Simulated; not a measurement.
**Quasiparticle gap of Ge3H2 (hydrogen-terminated (001) film, symmetric dihydride, 6 layers)**

Wanted: the fundamental gap of Ge3H2 (hydrogen-terminated (001) film, symmetric dihydride, 6 layers) with a many-body correction, and what it costs.

Program: an electronic-structure code. Level of theory: PBEsol, then G0W0 on it, plane waves, PAW. Results are calculated unless marked as measured.

Most raw output is cut from this account.

**1. Set-up**

The cell holds 10 atoms: 6 Ge and 4 H. Its edges and angles: a = 4.001 Å, b = 4.001 Å, c = 40.900 Å, α = 90.0°, β = 90.0°, γ = 90.0°. It derives from Ge. Vacuum lies along c.

The structure was relaxed with PBEsol (ions only). The runs that relaxed it are not among those shown. The Coulomb interaction is cut off across the vacuum.

**2. The PBEsol band structure**

Levels along a band path, at the cheap level, show where the edges lie and whether the meshes to come will hold them.

This step: DFT, PBEsol, plane waves, PAW; PAW set soft_1.

Contents of input.yaml:

```yaml
crystal:
  lattice:
    - [4.000810168, 0.0, 0.0]
    - [0.0, 4.000810168, 0.0]
    - [0.0, 0.0, 40.9]
  atoms:
    - { symbol: Ge, position: [0.0, 0.0, 0.4145041063] }
    - { symbol: Ge, position: [0.5, 0.0, 0.4482977143] }
    - { symbol: Ge, position: [0.5, 0.5, 0.4827847424] }
    - { symbol: Ge, position: [0.0, 0.5, 0.5172152576] }
    - { symbol: Ge, position: [0.0, 0.0, 0.5517022857] }
    - { symbol: Ge, position: [0.5, 0.0, 0.5854958937] }
    - { symbol: H, position: [0.0, 0.6953362577, 0.3916264296] }
    - { symbol: H, position: [1.0, 0.3046637423, 0.3916264296] }
    - { symbol: H, position: [0.5, 0.6953362577, 0.6083735704] }
    - { symbol: H, position: [0.5, 0.3046637423, 0.6083735704] }
  periodic: [true, true, false]
kpoints:
  mp_grid: { grid: [6, 6, 1] }
  band_path:
    path: [[0, 0, 0], [0.5, 0, 0], [0.5, 0.5, 0], [0, 0.5, 0], [0, 0, 0]]
    npoints: 10
hamiltonian:
  xc: pbesol
  pseudopotentials: { kind: paw, paw: { folder: soft_1 }, xc_functional: pbe }
scf:
  occupations: { method: fermi_dirac, width: 0.02 }
  n_extra_bands: 7
output:
  eigenvalues: true
  write_density: true
  write_potential: true
  elf: true
  volumetric_format: npy
```

Run with:

```sh
dft run input.yaml --threads 3 --pin off --max-ram 92160MiB --backend cuda --events-out ev --progress --plain --runs-dir out --devices 1 --max-vram 13GiB
```

Wall time 17 s (1 × NVIDIA H100 80GB HBM3 (shared by 6 runs) with 3 threads of AMD EPYC 7R13 (Zen 3), shared host); peak memory 1.2 GiB; 19 s of CPU time.

This step gave:

| Property | Result |
| --- | --- |
| filled bands | 44 |
| gap | 1.229 eV |
| valence top at | Γ |
| conduction bottom at | Γ |
| least direct gap | 1.229 eV |
| cell height | 40.9 Å |
| thickness between outer atoms | 8.865 Å |
| ionisation potential (top face) | 4.748 eV |
| electron affinity (top face) | 3.519 eV |

The gap is direct, at Γ.

Electronic bands along the path, in eV, zero at the top of the highest nominally filled band:

| point | band 41 | band 42 | band 43 | band 44 | band 45 | band 46 | band 47 | band 48 |
| --- | --- | --- | --- | --- | --- | --- | --- | --- |
| Γ | -1.24 | -1.13 | -0.01 | 0.00 | 1.23 | 1.49 | 1.69 | 2.41 |
| halfway | -1.84 | -1.14 | -0.99 | -0.19 | 1.78 | 1.79 | 2.68 | 3.76 |
| X | -1.63 | -1.63 | -0.82 | -0.82 | 1.50 | 1.50 | 3.48 | 3.48 |
| halfway | -2.48 | -2.48 | -1.85 | -1.85 | 2.62 | 2.62 | 2.95 | 2.95 |
| S | -2.88 | -2.88 | -2.52 | -2.52 | 1.94 | 1.94 | 2.57 | 2.57 |
| halfway | -2.42 | -2.19 | -2.12 | -1.65 | 2.18 | 2.66 | 2.81 | 3.57 |
| Y | -1.14 | -0.84 | -0.78 | -0.73 | 1.30 | 1.94 | 2.57 | 3.75 |
| halfway | -1.67 | -1.00 | -0.63 | -0.13 | 1.66 | 1.90 | 2.18 | 3.56 |
| Γ | -1.24 | -1.13 | -0.01 | 0.00 | 1.23 | 1.49 | 1.69 | 2.41 |

ELF in the cb plane at fractional x = 0.000, with atoms of Ge and H within 0.2 Å of it. It is the smooth field of the valence electrons, not physical close to the nuclei.

Ten even steps from '0' (0.00) to '9' (0.97), each cell a mean:
```
21134420000024541224431000000000000000000000
63344310001236764344420000000000000000000000
96433100012345676543210000000000000000000000
97421000024433467532100000000000000000000000
63100000134422245420000000000000000000000000
31000000134324235310000000000000000000000000
96210000124422356521000000000000000000000000
97432100013444577543100000000000000000000000
85444200001345775444320000000000000000000000
42234410000135652234431000000000000000000000
23224420000014531424431000000000000000000000
```
Columns run along c (16.0 Å, from fractional 0.40 to 0.79 of the cell), rows up along b (4.0 Å). Atoms in or near the plane, at fractional coordinates: Ge at (0.41, 0.00), Ge at (0.52, 0.50), Ge at (0.55, 0.00).

Valence density in the cb plane at fractional x = 0.000, with atoms of Ge and H within 0.2 Å of it. It is the smooth field of the valence electrons, not physical close to the nuclei.

Values in e/Å³, 6 rows by 16 columns, each cell a mean:
```
 0  0  0  0  0  0  0  0  8  1  0  0  0  1  8  0
 0  0  0  0  0  0  0  1  1  0  0  0  0  1  0  0
 0  0  0  0  0  0  0  0  0  0  0  0 11  6  0  0
 0  0  0  0  0  0  0  0  0  0  0  0  6  3  0  0
 0  0  0  0  0  0  0  1  1  0  0  0  0  1  1  0
 0  0  0  0  0  0  0  0 15  2  0  0  0  2 15  0
```
Columns run along c (16.0 Å, from fractional 0.21 to 0.60 of the cell), rows up along b (4.0 Å). Atoms in or near the plane, at fractional coordinates: Ge at (0.41, 0.00), Ge at (0.52, 0.50), Ge at (0.55, 0.00), H at (0.39, 0.70), H at (0.39, 0.30).

**3. One-shot GW**

Now the one-shot GW correction: screening in the RPA, then the self-energy of the levels asked for. This step takes PAW set soft_1 files.

This step: G0W0 on PBEsol, plane waves, PAW; PAW set soft_1.

input.yaml, the sections that differ from step 2:

```yaml
kpoints:
  mp_grid: { grid: [4, 4, 1] }
scf:
  occupations: { method: fixed }
  convergence: { dr2_threshold: 1.0e-10 }
gw:
  n_empty_bands: 965
  ecut_chi: 75.0
  qp_bands: [v3, c3]
  qp_kpoints: band_edges
  screening: { model: contour_deformation }
# crystal, hamiltonian: as in step 2
# output: removed
```

Wall time 55 s (1 × NVIDIA H100 80GB HBM3 (shared by 6 runs) with 3 threads); peak memory 4.9 GiB; 91 s of CPU time.

This step gave:

* bands summed: 1009
* plane waves in the screening matrix: 925
* q-points in the mesh: 16
* G0W0 gap on the mesh: 2.019 eV
* k of the valence top: 0, 0, 0
* k of the conduction bottom: 0, 0, 0
* starting gap on the mesh: 1.222 eV
* Z at the valence top: 0.7354
* Z at the conduction bottom: 0.7451
* least direct G0W0 gap on the computed points: 2.019 eV

The gap on the mesh goes from 1.22 eV to 2.02 eV, a correction of +0.80 eV. Between the two edge states, bare exchange in place of the xc potential would open the gap by 5.28 eV, and correlation takes back 4.50 eV.

Limits: finite bands, cutoff and mesh; coarse mesh for a sheet; no spin-orbit coupling. v1 is the top filled band, c1 the lowest empty one. The levels before and after the correction (eV, zero at the valence-band top of each column):

|  | conduction bottom | valence top |
| --- | --- | --- |
| Kohn-Sham | 1.22 | 0.00 |
| G0W0 | 2.02 | 0.00 |

|  | level | occupation | energy (eV) |
| --- | --- | --- | --- |
| Kohn-Sham | Γ v3 | 2 | -1.137 |
| Kohn-Sham | Γ v2 | 2 | -0.014 |
| Kohn-Sham | Γ v1 | 2 | 0.000 |
| Kohn-Sham | Γ c1 | 0 | 1.222 |
| Kohn-Sham | Γ c2 | 0 | 1.484 |
| Kohn-Sham | Γ c3 | 0 | 1.688 |
| G0W0 | Γ v3 | 2 | -1.050 |
| G0W0 | Γ v2 | 2 | 0.000 |
| G0W0 | Γ v1 | 2 | -0.070 |
| G0W0 | Γ c1 | 0 | 2.019 |
| G0W0 | Γ c2 | 0 | 2.077 |
| G0W0 | Γ c3 | 0 | 2.436 |

How the two edges are built up, in eV (the quasiparticle level is the starting level plus Σx plus Σc less Vxc):

| run | edge | start | Σx | Σc | Vxc | Z | QP |
| --- | --- | --- | --- | --- | --- | --- | --- |
| G0W0 | valence top | -4.72 | -15.24 | 0.99 | -13.92 | 0.74 | -5.05 |
| G0W0 | conduction bottom | -3.49 | -9.35 | -3.51 | -13.31 | 0.75 | -3.03 |

**4. Spin-orbit coupling**

The many-body steps leave out spin-orbit coupling, so its effect is taken from a two-component run, with twice the bands.

This step: DFT, PBEsol with spin-orbit coupling, plane waves, PAW; PAW set soft_1.

Edit input.yaml of step 3 so:

```diff
@@ -18,14 +18,16 @@
 kpoints:
-  mp_grid: { grid: [4, 4, 1] }
+  mp_grid: { grid: [6, 6, 1] }
+  band_path:
+    path: [[0.0, 0.0, 0.0], [0.5, 0.0, 0.0], [0.5, 0.5, 0.0], [0.0, 0.5, 0.0]]
+    npoints: 1
 hamiltonian:
   xc: pbesol
-  pseudopotentials: { kind: paw, paw: { folder: soft_1 }, xc_functional: pbe }
+  pseudopotentials: { kind: paw_fr, paw: { folder: soft_1 }, xc_functional: pbe }
 scf:
-  occupations: { method: fixed }
-  convergence: { dr2_threshold: 1.0e-10 }
-gw:
-  n_empty_bands: 965
-  ecut_chi: 75.0
-  qp_bands: [v3, c3]
-  qp_kpoints: band_edges
-  screening: { model: contour_deformation }
+  occupations: { method: fermi_dirac, width: 0.02 }
+  n_extra_bands: 14
+magnetization:
+  noncollinear: true
+  spin_orbit: true
+output:
+  eigenvalues: true
```

It took 11 s on 1 × NVIDIA H100 80GB HBM3 (shared by 6 runs) with 3 threads; peak memory 1.2 GiB; 13 s of CPU time.

This step gave:

- gap: 1.161 eV
- valence top at: Γ
- conduction bottom at: Γ
- least direct gap: 1.161 eV
- cell height: 40.9 Å
- thickness between outer atoms: 8.865 Å
- ionisation potential (top face): 4.677 eV
- electron affinity (top face): 3.516 eV

The gap stands −0.07 eV against PBEsol.

With spin-orbit coupling the PBEsol gap goes from 1.229 eV to 1.161 eV, a change of −0.069 eV, read at the same corners and edge points and on the mesh. Added to the G0W0 gap, 2.019 eV, it gives 1.950 eV.

**5. What came out**

| Item | Value |
| --- | --- |
| PBEsol gap | 1.23 eV, direct |
| G0W0 gap on the mesh | 2.02 eV, from k = Γ to k = Γ |
| with the spin-orbit change | 1.95 eV |
| GW settings | 4×4×1 mesh, 965 empty bands, screening to 75 eV, PAW set soft_1 files |
| known limits | not at the basis limit; coarse mesh for a sheet |

G0W0 changes the gap by +0.80 eV, from 1.22 eV to 2.02 eV on the mesh. The two states that bound the G0W0 gap shift by −0.33 and +0.46 eV on the run's own scale; in a sheet such absolute shifts are far from their band limit. Z is 0.74 and 0.75 at the edges, as usual for well-defined quasiparticles. The GW step took 55 s, about 3.3 times the 17 s of the PBEsol step. Bands and cutoff are finite, so the gap is not at the basis limit. The miss can reach some tenths of an eV and take either sign; the mesh is an error of its own. In a film the band edges may be surface states, so its gap need not approach the bulk's. At these cutoffs the gaps of films stand short of the band limit, often by tenths of an eV, while the trend with thickness is less touched. The mesh in the plane is coarse for a sheet; gap and any exciton binding can still move on denser ones.

[Paths, hosts, dates, memory and timing lines, banners, echoed tables and standing remarks are left out of the program output.]

[Logs are printed without paths, hosts, clocks, repeated set-up lines and the standing remarks that a program may print on its own settings, such as how far it seeks lower states.]

[Runs of the session that timed out or met a known fault of the program may be left out.]

[Cells called generated may have been cut or substituted from an entry of the Crystallography Open Database or the Materials Project.]

[Hosts, paths, dates, database ids (printed as entryN), source tags and the programs' standing remarks are cut or masked in the printed files.]
